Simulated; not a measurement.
**I(V) of Mo(100) / 4 layers NaF / Mo(100)**

Wanted: I(V), the biased transmission and the potential profile of Mo(100) / 4 layers NaF / Mo(100).

Calculated with an electronic-structure code; plane-wave DFT, PBE+D3(BJ), PAW files; relaxation of a short slab with its lowest layers held; PAW set soft_1, in the first sound run; inputs show where later runs differ.

## 1. The starting structure

The cell holds 16 atoms: 8 Mo, 4 F and 4 Na. Its edges and angles: a = 3.147 Å, b = 3.147 Å, c = 37.479 Å, α = 90.0°, β = 90.0°, γ = 90.0°. It derives from NaF and Mo. Vacuum lies along c.

## 2. Relaxation of a short slab

The distances at the junction aren't known in advance. A short slab of four layers a side finds them cheaply; its lowest layers are held. D3(BJ) dispersion is added in case the barrier binds weakly; it also acts between the metal's atoms, where it tends to overbind.

input.yaml

```yaml
crystal:
  lattice:
    - [3.147, 0.0, 0.0]
    - [0.0, 3.147, 0.0]
    - [0.0, 0.0, 37.4785500031]
  atoms:
    - { symbol: Mo, position: [0.5, 0.5, 0.1600915724] }
    - { symbol: Mo, position: [0.0, 0.0, 0.2020755872] }
    - { symbol: Mo, position: [0.5, 0.5, 0.2440596021] }
    - { symbol: Mo, position: [0.0, 0.0, 0.2860436169] }
    - { symbol: F, position: [0.0, 0.0, 0.3634212102] }
    - { symbol: Na, position: [0.5, 0.5, 0.3634212102] }
    - { symbol: F, position: [0.5, 0.5, 0.427791808] }
    - { symbol: Na, position: [0.0, 0.0, 0.427791808] }
    - { symbol: F, position: [0.0, 0.0, 0.4921624058] }
    - { symbol: Na, position: [0.5, 0.5, 0.4921624058] }
    - { symbol: F, position: [0.5, 0.5, 0.5565330036] }
    - { symbol: Na, position: [0.0, 0.0, 0.5565330036] }
    - { symbol: Mo, position: [0.5, 0.5, 0.6339105969] }
    - { symbol: Mo, position: [0.0, 0.0, 0.6758946117] }
    - { symbol: Mo, position: [0.5, 0.5, 0.7178786266] }
    - { symbol: Mo, position: [0.0, 0.0, 0.7598626415] }
kpoints:
  mp_grid: { grid: [8, 8, 1] }
hamiltonian:
  xc: pbe
  dispersion: d3bj
  pseudopotentials: { kind: paw, paw: { folder: soft_1 } }
scf:
  occupations: { method: fermi_dirac, width: 0.1 }
relax:
  f_tol: 0.03
  max_steps: 80
  constraints: [{ sites: [0, 1] }]
output:
  write_potential: true
  write_density: true
  volumetric_format: npy
```

On the command line:

```bash
dft run input.yaml --threads 4 --pin off --max-ram 15360MiB --backend cpu --events-out ev --progress --plain --runs-dir out
```

Numbers of over 12 decimals in the logs are rounded to 6 here.

The log of the run:

```text
Warning: crystal.symmetry: narrowed to the stabiliser of the relax constraints — unitary ops 16 → 8; lowered at sites 0, 1, 14, 15 (the operations that carried what is held of a site onto what its image site leaves free; the constrained walk keeps no symmetry that its constraints do not admit)
Engine: dft, x86_64-unknown-linux-gnu
Pseudopotentials: kind: paw
Pseudopotential: Mo, paw, valence charge 14, recommended cutoff 420 eV (normal), soft_1/Mo.paw
Pseudopotential: F, paw, valence charge 7, recommended cutoff 420 eV (normal), soft_1/F.paw
Pseudopotential: Na, paw, valence charge 9, recommended cutoff 420 eV (normal), soft_1/Na.paw
Functional definition: PBE
  parameter kappa = 0.804
  parameter beta = 0.066725
  exchange = pbe_x(kappa = kappa, mu = beta*pi^2/3)
  correlation = pbe_c(beta = beta)
Crystal: 16 atoms, lattice volume = 371.173 Å³
Basis set: ecut = 420 eV, 7309 PW (Γ), exchange–correlation on 48×48×512 points (8 copies of the dense FFT grid, shifted against one another)
Bands: 106, of which v1, the nominal top of the filled ones, is band 88 counted from 1 (87 counted from 0)
Symmetry: 8 space group operations
k-points: 15 of 64
Non-local potential: Mo, projectors of the file, l = 0: 3, l = 1: 2, l = 2: 2, l = 3: 1
Non-local potential: F, projectors of the file, l = 0: 2, l = 1: 2, l = 2: 1
Non-local potential: Na, projectors of the file, l = 0: 3, l = 1: 2, l = 2: 1
PAW form: soft (Blöchl's): semilocal exchange-correlation on the pseudo side does not see the compensation charge
PAW one-centre angular grid: Mo, 590 points (default); XC on 64 Gauss nodes
PAW one-centre angular grid: F, 110 points (default); XC on 64 Gauss nodes
PAW one-centre angular grid: Na, 110 points (default); XC on 64 Gauss nodes
Initial density: superposition of atomic densities (neutral atoms: chi_scale 0, normalization atom)
Initial wavefunctions: pseudopotential atomic-orbital guess
Functional: x = pbe(κ = 0.804, μ = 0.219515), c = pbe(β = 0.066725)
SCF iter   1: F=—  HF=-48846.669418 eV  |F-HF|=—  |Δ(HF+E_count)|=         —  Δρ=8.77e-2  dr2=7.50e1  ethr=3.10e-3  ⟨swp⟩=7.3  Hψ=5922  notcnv=0
preconditioner: auto → LDOS  [metal: Δε(μ)=0.015 eV  Ē_g=6.525 eV  σ=0.100 eV  W_gap=0.04  n_scr=96 (ndim 8)  ℏωp=16.4 eV  f_vac=0.308  D(μ)=8.12/eV (n_scr^D=22)  β→1.0]
SCF iter   2: F=—  HF=-48847.447129 eV  |F-HF|=—  |Δ(HF+E_count)|=   7.78e-1  Δρ=1.24e-1  dr2=1.15e2  ethr=3.10e-3  ⟨swp⟩=4.0  Hψ=4749  notcnv=0  defer=2
SCF iter   3: F=—  HF=-48835.124311 eV  |F-HF|=—  |Δ(HF+E_count)|=    1.23e1  Δρ=1.25e-2  dr2=6.12e-1  ethr=3.10e-3  ⟨swp⟩=3.3  Hψ=3958  notcnv=0  defer=5
SCF iter   4: F=—  HF=-48835.183082 eV  |F-HF|=—  |Δ(HF+E_count)|=   5.88e-2  Δρ=8.33e-3  dr2=1.95e-1  ethr=3.48e-4  ⟨swp⟩=2.4  Hψ=2856  notcnv=0
SCF iter   5: F=—  HF=-48835.161639 eV  |F-HF|=—  |Δ(HF+E_count)|=   2.14e-2  Δρ=3.03e-3  dr2=8.88e-2  ethr=1.11e-4  ⟨swp⟩=2.0  Hψ=2508  notcnv=0
SCF iter   6: F=—  HF=-48835.159830 eV  |F-HF|=—  |Δ(HF+E_count)|=   1.81e-3  Δρ=9.95e-4  dr2=8.20e-3  ethr=5.05e-5  ⟨swp⟩=2.0  Hψ=1949  notcnv=0
SCF iter   7: F=—  HF=-48835.160215 eV  |F-HF|=—  |Δ(HF+E_count)|=   3.85e-4  Δρ=3.34e-4  dr2=2.09e-3  ethr=4.66e-6  ⟨swp⟩=2.0  Hψ=2141  notcnv=0  defer=1
SCF iter   8: F=—  HF=-48835.160228 eV  |F-HF|=—  |Δ(HF+E_count)|=   1.38e-5  Δρ=2.19e-4  dr2=5.04e-4  ethr=1.19e-6  ⟨swp⟩=2.0  Hψ=2127  notcnv=0  defer=1
SCF iter   9: F=—  HF=-48835.160217 eV  |F-HF|=—  |Δ(HF+E_count)|=   1.11e-5  Δρ=4.73e-5  dr2=3.93e-5  ethr=2.87e-7  ⟨swp⟩=2.0  Hψ=1993  notcnv=0  defer=1
SCF iter  10: F=-48835.160220 eV  HF=-48835.160220 eV  |F-HF|=5.93e-8  |Δ(HF+E_count)|=   3.00e-6  Δρ=1.83e-5  dr2=2.30e-6  ethr=1.28e-8  ⟨swp⟩=11.1  Hψ=12847  notcnv=0
SCF 1 converged in 10 iterations: F = -48835.160220 eV  dr2 = 2.30e-6
  greatest PAW one-centre occupation: 0.999 electrons in one spin orbital (limit 2), on the Na atom at site 9 (counted from 0), in its partial waves of l = 0
relax step   1: F+E_penalty+E_count = -48835.16022028 eV  Δ(F+E_penalty+E_count) = +0.000e0 eV  max|allowed force component| = 1.663e0 eV/Å  Δτ_max = 0.0000 Å  (10 SCF iters, dr2 threshold 2.25e-5 eV, accepted)
Initial density: handed on by an earlier stage of this run
Initial wavefunctions: those handed on with the density
iter 1 solved again at ethr=2.10e-3 eV; its pass at ethr=3.10e-3 eV (dr2=3.69e0 eV) is discarded
SCF iter   1: F=—  HF=-48835.700840 eV  |F-HF|=—  |Δ(HF+E_count)|=         —  Δρ=1.30e-2  dr2=3.80e0  ethr=2.10e-3  ⟨swp⟩=1.0  Hψ=5408  notcnv=0  defer=2
preconditioner: auto → LDOS  [metal: Δε(μ)=0.020 eV  Ē_g=5.111 eV  σ=0.100 eV  W_gap=0.05  n_scr=96 (ndim 8)  ℏωp=16.4 eV  f_vac=0.323  D(μ)=9.10/eV (n_scr^D=60)  β→1.0]
SCF iter   2: F=—  HF=-48835.667726 eV  |F-HF|=—  |Δ(HF+E_count)|=   3.31e-2  Δρ=5.17e-3  dr2=3.27e-1  ethr=2.10e-3  ⟨swp⟩=2.1  Hψ=2008  notcnv=0  defer=2
SCF iter   3: F=—  HF=-48835.651787 eV  |F-HF|=—  |Δ(HF+E_count)|=   1.59e-2  Δρ=2.73e-3  dr2=6.98e-2  ethr=1.86e-4  ⟨swp⟩=2.0  Hψ=2344  notcnv=0  defer=3
SCF iter   4: F=—  HF=-48835.645319 eV  |F-HF|=—  |Δ(HF+E_count)|=   6.47e-3  Δρ=4.70e-4  dr2=8.88e-4  ethr=3.97e-5  ⟨swp⟩=2.0  Hψ=2096  notcnv=0  defer=1
SCF iter   5: F=—  HF=-48835.645481 eV  |F-HF|=—  |Δ(HF+E_count)|=   1.62e-4  Δρ=2.73e-4  dr2=4.36e-4  ethr=5.05e-7  ⟨swp⟩=2.0  Hψ=2400  notcnv=0  defer=2
SCF iter   6: F=—  HF=-48835.645532 eV  |F-HF|=—  |Δ(HF+E_count)|=   5.09e-5  Δρ=1.10e-4  dr2=5.68e-5  ethr=5.68e-8  ⟨swp⟩=11.0  Hψ=14609  notcnv=0
SCF iter   7: F=-48835.645537 eV  HF=-48835.645537 eV  |F-HF|=3.02e-7  |Δ(HF+E_count)|=   4.50e-6  Δρ=3.28e-5  dr2=4.05e-6  ethr=3.23e-8  ⟨swp⟩=11.3  Hψ=14494  notcnv=0
SCF 2 converged in 7 iterations: F = -48835.645537 eV  dr2 = 4.05e-6
  greatest PAW one-centre occupation: 0.999 electrons in one spin orbital (limit 2), on the Na atom at site 7 (counted from 0), in its partial waves of l = 0
relax step   2: F+E_penalty+E_count = -48835.64553660 eV  Δ(F+E_penalty+E_count) = -4.853e-1 eV  max|allowed force component| = 6.077e-1 eV/Å  Δτ_max = 0.1946 Å  (7 SCF iters, dr2 threshold 1.00e-4 eV, accepted)
SCF iter   1: F=—  HF=-48836.178464 eV  |F-HF|=—  |Δ(HF+E_count)|=         —  Δρ=2.38e-2  dr2=1.81e1  ethr=3.10e-3  ⟨swp⟩=5.1  Hψ=3711  notcnv=0  defer=2
preconditioner: auto → LDOS  [metal: Δε(μ)=0.075 eV  Ē_g=5.076 eV  σ=0.100 eV  W_gap=0.18  n_scr=96 (ndim 8)  ℏωp=16.4 eV  f_vac=0.329  D(μ)=8.61/eV (n_scr^D=44)  β→1.0]
SCF iter   2: F=—  HF=-48835.989548 eV  |F-HF|=—  |Δ(HF+E_count)|=   1.89e-1  Δρ=1.61e-2  dr2=5.74e0  ethr=3.10e-3  ⟨swp⟩=2.1  Hψ=2163  notcnv=0  defer=1
[...]
relax step   3: F+E_penalty+E_count = -48835.78925944 eV  Δ(F+E_penalty+E_count) = -1.437e-1 eV  max|allowed force component| = 2.534e-1 eV/Å  Δτ_max = 0.1983 Å  (8 SCF iters, dr2 threshold 2.31e-5 eV, accepted)
[... from here on, the SCF cycles and remarks between the steps are left out ...]
relax step   4: F+E_penalty+E_count = -48835.91272224 eV  Δ(F+E_penalty+E_count) = -1.235e-1 eV  max|allowed force component| = 1.876e-1 eV/Å  Δτ_max = 0.1950 Å  (8 SCF iters, dr2 threshold 8.58e-6 eV, accepted)
relax step   5: F+E_penalty+E_count = -48835.97535868 eV  Δ(F+E_penalty+E_count) = -6.264e-2 eV  max|allowed force component| = 2.034e-1 eV/Å  Δτ_max = 0.1907 Å  (8 SCF iters, dr2 threshold 6.12e-6 eV, accepted)
relax step   6: F+E_penalty+E_count = -48836.04697537 eV  Δ(F+E_penalty+E_count) = -7.162e-2 eV  max|allowed force component| = 1.084e-1 eV/Å  Δτ_max = 0.1938 Å  (8 SCF iters, dr2 threshold 2.27e-5 eV, accepted)
relax step   7: F+E_penalty+E_count = -48836.09686097 eV  Δ(F+E_penalty+E_count) = -4.989e-2 eV  max|allowed force component| = 9.890e-2 eV/Å  Δτ_max = 0.1947 Å  (9 SCF iters, dr2 threshold 3.34e-6 eV, accepted)
relax step   8: F+E_penalty+E_count = -48836.14205665 eV  Δ(F+E_penalty+E_count) = -4.520e-2 eV  max|allowed force component| = 6.716e-2 eV/Å  Δτ_max = 0.1910 Å  (9 SCF iters, dr2 threshold 2.78e-6 eV, accepted)
relax step   9: F+E_penalty+E_count = -48836.17980750 eV  Δ(F+E_penalty+E_count) = -3.775e-2 eV  max|allowed force component| = 8.748e-2 eV/Å  Δτ_max = 0.1933 Å  (9 SCF iters, dr2 threshold 2.08e-6 eV, accepted)
relax step  10: F+E_penalty+E_count = -48836.20984460 eV  Δ(F+E_penalty+E_count) = -3.004e-2 eV  max|allowed force component| = 8.752e-2 eV/Å  Δτ_max = 0.1951 Å  (8 SCF iters, dr2 threshold 3.53e-6 eV, accepted)
relax step  11: F+E_penalty+E_count = -48836.22426025 eV  Δ(F+E_penalty+E_count) = -1.442e-2 eV  max|allowed force component| = 6.850e-2 eV/Å  Δτ_max = 0.1944 Å  (8 SCF iters, dr2 threshold 7.66e-6 eV, accepted)
relax step  12: F+E_penalty+E_count = -48836.22350568 eV  Δ(F+E_penalty+E_count) = +7.546e-4 eV  max|allowed force component| = 6.999e-2 eV/Å  Δτ_max = 0.0611 Å  (7 SCF iters, dr2 threshold 2.87e-6 eV, rejected (line search))
relax step  13: F+E_penalty+E_count = -48836.22473304 eV  Δ(F+E_penalty+E_count) = -4.728e-4 eV  max|allowed force component| = 7.034e-2 eV/Å  Δτ_max = 0.0267 Å  (9 SCF iters, accepted)
relax step  14: F+E_penalty+E_count = -48836.22552347 eV  Δ(F+E_penalty+E_count) = -7.904e-4 eV  max|allowed force component| = 4.743e-3 eV/Å  Δτ_max = 0.0065 Å  (5 SCF iters, dr2 threshold 3.03e-6 eV, accepted)
iter 1 solved again at ethr=7.58e-10 eV; its pass at ethr=3.10e-3 eV (dr2=1.33e-6 eV) is discarded
SCF iter   1: F=—  HF=-48836.225748 eV  |F-HF|=—  |Δ(HF+E_count)|=         —  Δρ=1.64e-5  dr2=1.30e-6  ethr=7.58e-10  ⟨swp⟩=2.0  Hψ=3964  notcnv=0  defer=4
preconditioner: auto → LDOS  [metal: Δε(μ)=0.032 eV  Ē_g=5.610 eV  σ=0.100 eV  W_gap=0.08  n_scr=96 (ndim 8)  ℏωp=16.4 eV  f_vac=0.363  D(μ)=9.48/eV (n_scr^D=60)  β→1.0]
SCF iter   2: F=—  HF=-48836.225524 eV  |F-HF|=—  |Δ(HF+E_count)|=   2.24e-4  Δρ=3.00e-5  dr2=2.70e-6  ethr=7.40e-10  ⟨swp⟩=3.0  Hψ=3009  notcnv=0  defer=4
SCF iter   3: F=—  HF=-48836.225524 eV  |F-HF|=—  |Δ(HF+E_count)|=   3.83e-7  Δρ=7.84e-6  dr2=2.66e-7  ethr=7.40e-10  ⟨swp⟩=2.4  Hψ=2090  notcnv=0  defer=4
SCF iter   4: F=-48836.225524 eV  HF=-48836.225524 eV  |F-HF|=2.86e-8  |Δ(HF+E_count)|=   8.52e-8  Δρ=5.17e-6  dr2=7.94e-8  ethr=5.68e-11  ⟨swp⟩=8.5  Hψ=10924  notcnv=0
SCF 15 converged in 4 iterations: F = -48836.225524 eV  dr2 = 7.94e-8
relax step  15: F+E_penalty+E_count = -48836.22552404 eV  Δ(F+E_penalty+E_count) = -5.732e-7 eV  max|allowed force component| = 4.650e-3 eV/Å  Δτ_max = 0.0000 Å  (4 SCF iters, accepted)
NSCF: frozen V_eff on 15 k-points
the band table was solved once a step of the walk had ended and its energy, with any forces and stress, was formed, with the checks that follow a solve (6862 applications of the Hamiltonian). They found nothing against the state; the energy, forces and stress were not computed again (output.eigenvalues in the input reference)
WARN: The output density's exchange-correlation potential varies sharply where the density is thin. Do not read a vacuum level from v_tot or v_xc, or from such a field of the output density. On a cell that repeats whose density bears no net charge and no dipole along the vacuum's axis use v_es (v_loc + v_h of the components); under efield.dipole_correction with no amplitude use v_es + v_field, which holds any externa [...]
SCF converged after 4 iterations
Free energy (F): -48836.225524 eV
Harris-Foulkes:  -48836.225524 eV  (|F-HF|=2.86e-8)
Internal energy: -48835.903854 eV  (E = F + TS)
E sigma→0 (E₀):  -48836.064689 eV
Entropy (-TS):   -0.321670 eV (-20.104 meV/atom)
Fermi energy:    7.246843 eV
--- Per-component energies (eV) ---
  E_band       = -2826.736064
  E_kinetic    = 4629.643133
  E_local      = -262124.157289  (includes V_loc(G=0)·N_el)
  E_nonlocal   = 2661.123636
  E_hartree    = 128158.801477
  E_xc         = -1865.647201
  E_vxc        = -2342.284560  (∫ρ·V_xc dr)
  E_paw        = -27691.331999  (= ΣΔE_a)
  E_vpaw       = -1968.654075  (= ΣTr[D̂ρ^β])
  E_aug_tail   = 0.003139  (compensation charges beyond the density's cutoff)
  E_ewald      = 107401.473493
  E_disp       = -5.812244  (pairwise vdW)
  E_smearing   = -0.321670  (= −TS)
  E_closure    = 0.000000  (closes the sum)
  Σ components = -48836.225524   (vs F -48836.225524, Δ=0.00e0)
--- Forces (eV/Å), atoms counted from 1 ---
  atom   1  Mo     0.00000000     0.00000000     1.72269540
  atom   2  Mo    -0.00000000     0.00000000    -1.72326196
  atom   3  Mo     0.00000000     0.00000000    -0.00061463
  atom   4  Mo    -0.00000000     0.00000000     0.00118568
  atom   5  F     -0.00000000     0.00000000     0.00382311
  atom   6  Na    -0.00000000     0.00000000    -0.00136221
  atom   7  F      0.00000000     0.00000000     0.00092210
  atom   8  Na     0.00000000     0.00000000    -0.00085217
  atom   9  F      0.00000000     0.00000000    -0.00295760
  atom  10  Na    -0.00000000     0.00000000     0.00060787
  atom  11  F      0.00000000     0.00000000    -0.00464972
  atom  12  Na     0.00000000     0.00000000     0.00253547
  atom  13  Mo    -0.00000000     0.00000000    -0.00036681
  atom  14  Mo     0.00000000     0.00000000     0.00287723
  atom  15  Mo     0.00000000     0.00000000     0.00022972
  atom  16  Mo    -0.00000000     0.00000000    -0.00107918
  max |Σ_I F_I| component: 2.68e-4 eV/Å
--- Band table (eV; the first three rows and the last of 15) ---
  k-point 0: bands = [... 84 lower, 6.9343, 6.9652, 7.0009, 7.0009, 7.1749, 7.2069, 7.2631, 7.7550, ... 14 higher]
  k-point 1: bands = [... 84 lower, 6.9669, 6.9721, 7.0695, 7.0997, 7.1183, 7.3658, 7.3795, 7.6030, ... 14 higher]
  k-point 2: bands = [... 84 lower, 6.5286, 6.8483, 6.8857, 6.9258, 7.0651, 7.0673, 7.9897, 8.1126, ... 14 higher]
  k-point 14: bands = [... 84 lower, 8.6555, 8.6555, 8.7822, 8.7822, 8.8534, 8.9533, 9.2121, 9.2134, ... 14 higher]
--- Relaxed structure (15 steps of the walk, 14 accepted, 0 SCFs on fresh bases) ---
  F+E_penalty+E_count = -48836.22552404 eV   max|allowed force component| = 4.650e-3 eV/Å
  atoms:
    - { symbol: Mo, position: [0.5, 0.5, 0.160092] }
    - { symbol: Mo, position: [0.0, 0.0, 0.202076] }
    - { symbol: Mo, position: [0.5, 0.5, 0.245370] }
    - { symbol: Mo, position: [0, 0.0, 0.282179] }
    - { symbol: F, position: [0, 0.0, 0.345413] }
    - { symbol: Na, position: [0.5, 0.5, 0.343738] }
    - { symbol: F, position: [0.5, 0.5, 0.407170] }
    - { symbol: Na, position: [0, 0.0, 0.407525] }
    - { symbol: F, position: [0, 0.0, 0.470138] }
    - { symbol: Na, position: [0.5, 0.5, 0.469846] }
    - { symbol: F, position: [0.5, 0.5, 0.531900] }
    - { symbol: Na, position: [0, 0.0, 0.533588] }
    - { symbol: Mo, position: [0.5, 0.5, 0.595100] }
    - { symbol: Mo, position: [0, 0.0, 0.631055] }
    - { symbol: Mo, position: [0.5, 0.5, 0.676701] }
    - { symbol: Mo, position: [0, 0.0, 0.712714] }
```

Elapsed: 2.1 min, on 4 threads of Intel Xeon 6975P-C (Granite Rapids), shared host; peak memory 1.4 GiB.

This run has no spin polarisation, although Mo can carry a moment.

The steps of the relaxation:

```
step  energy less that of the first step (eV)  largest force component (eV/Å)
   1                                   0.0000                          1.6625
   2                                  -0.4853                          0.6077
   3                                  -0.6290                          0.2534
   4                                  -0.7525                          0.1876
   5                                  -0.8151                          0.2034
   6                                  -0.8868                          0.1084
   7                                  -0.9366                          0.0989
   8                                  -0.9818                          0.0672
   9                                  -1.0196                          0.0875
  10                                  -1.0496                          0.0875
  11                                  -1.0640                          0.0685
  12                                  -1.0633                          0.0700
  13                                  -1.0645                          0.0703
  14                                  -1.0653                          0.0047
  15                                  -1.0653                          0.0046
```

Relaxation step 12 was tried and not accepted.

The atoms that moved most (Å):

```csv
atom,dx,dy,dz,length
Mo16,0.000,0.000,-1.767,1.767
Mo14,0.000,0.000,-1.681,1.681
Mo15,0.000,0.000,-1.543,1.543
Mo13,0.000,0.000,-1.455,1.455
F11,0.000,0.000,-0.923,0.923
Na12,0.000,0.000,-0.860,0.860
Na10,0.000,0.000,-0.836,0.836
F9,0.000,0.000,-0.825,0.825
```

Numbers from this step:

```
free energy             : -48836.2255 eV
energy at zero smearing : -48836.0647 eV
Fermi energy            : 7.247 eV
```

One spacing between layers goes from 2.90 Å at the start to 2.31 Å. The largest force component on a free atom ends at 0.0046 eV/Å, under the tolerance of 0.03, after 15 steps.

(Continued in part 2 of 2.)

[Logs are printed without paths, hosts, clocks, repeated set-up lines and the standing remarks that a program may print on its own settings, such as how far it seeks lower states.]

[Hosts, paths, dates, database ids (printed as entryN), source tags and the programs' standing remarks are cut or masked in the printed files.]
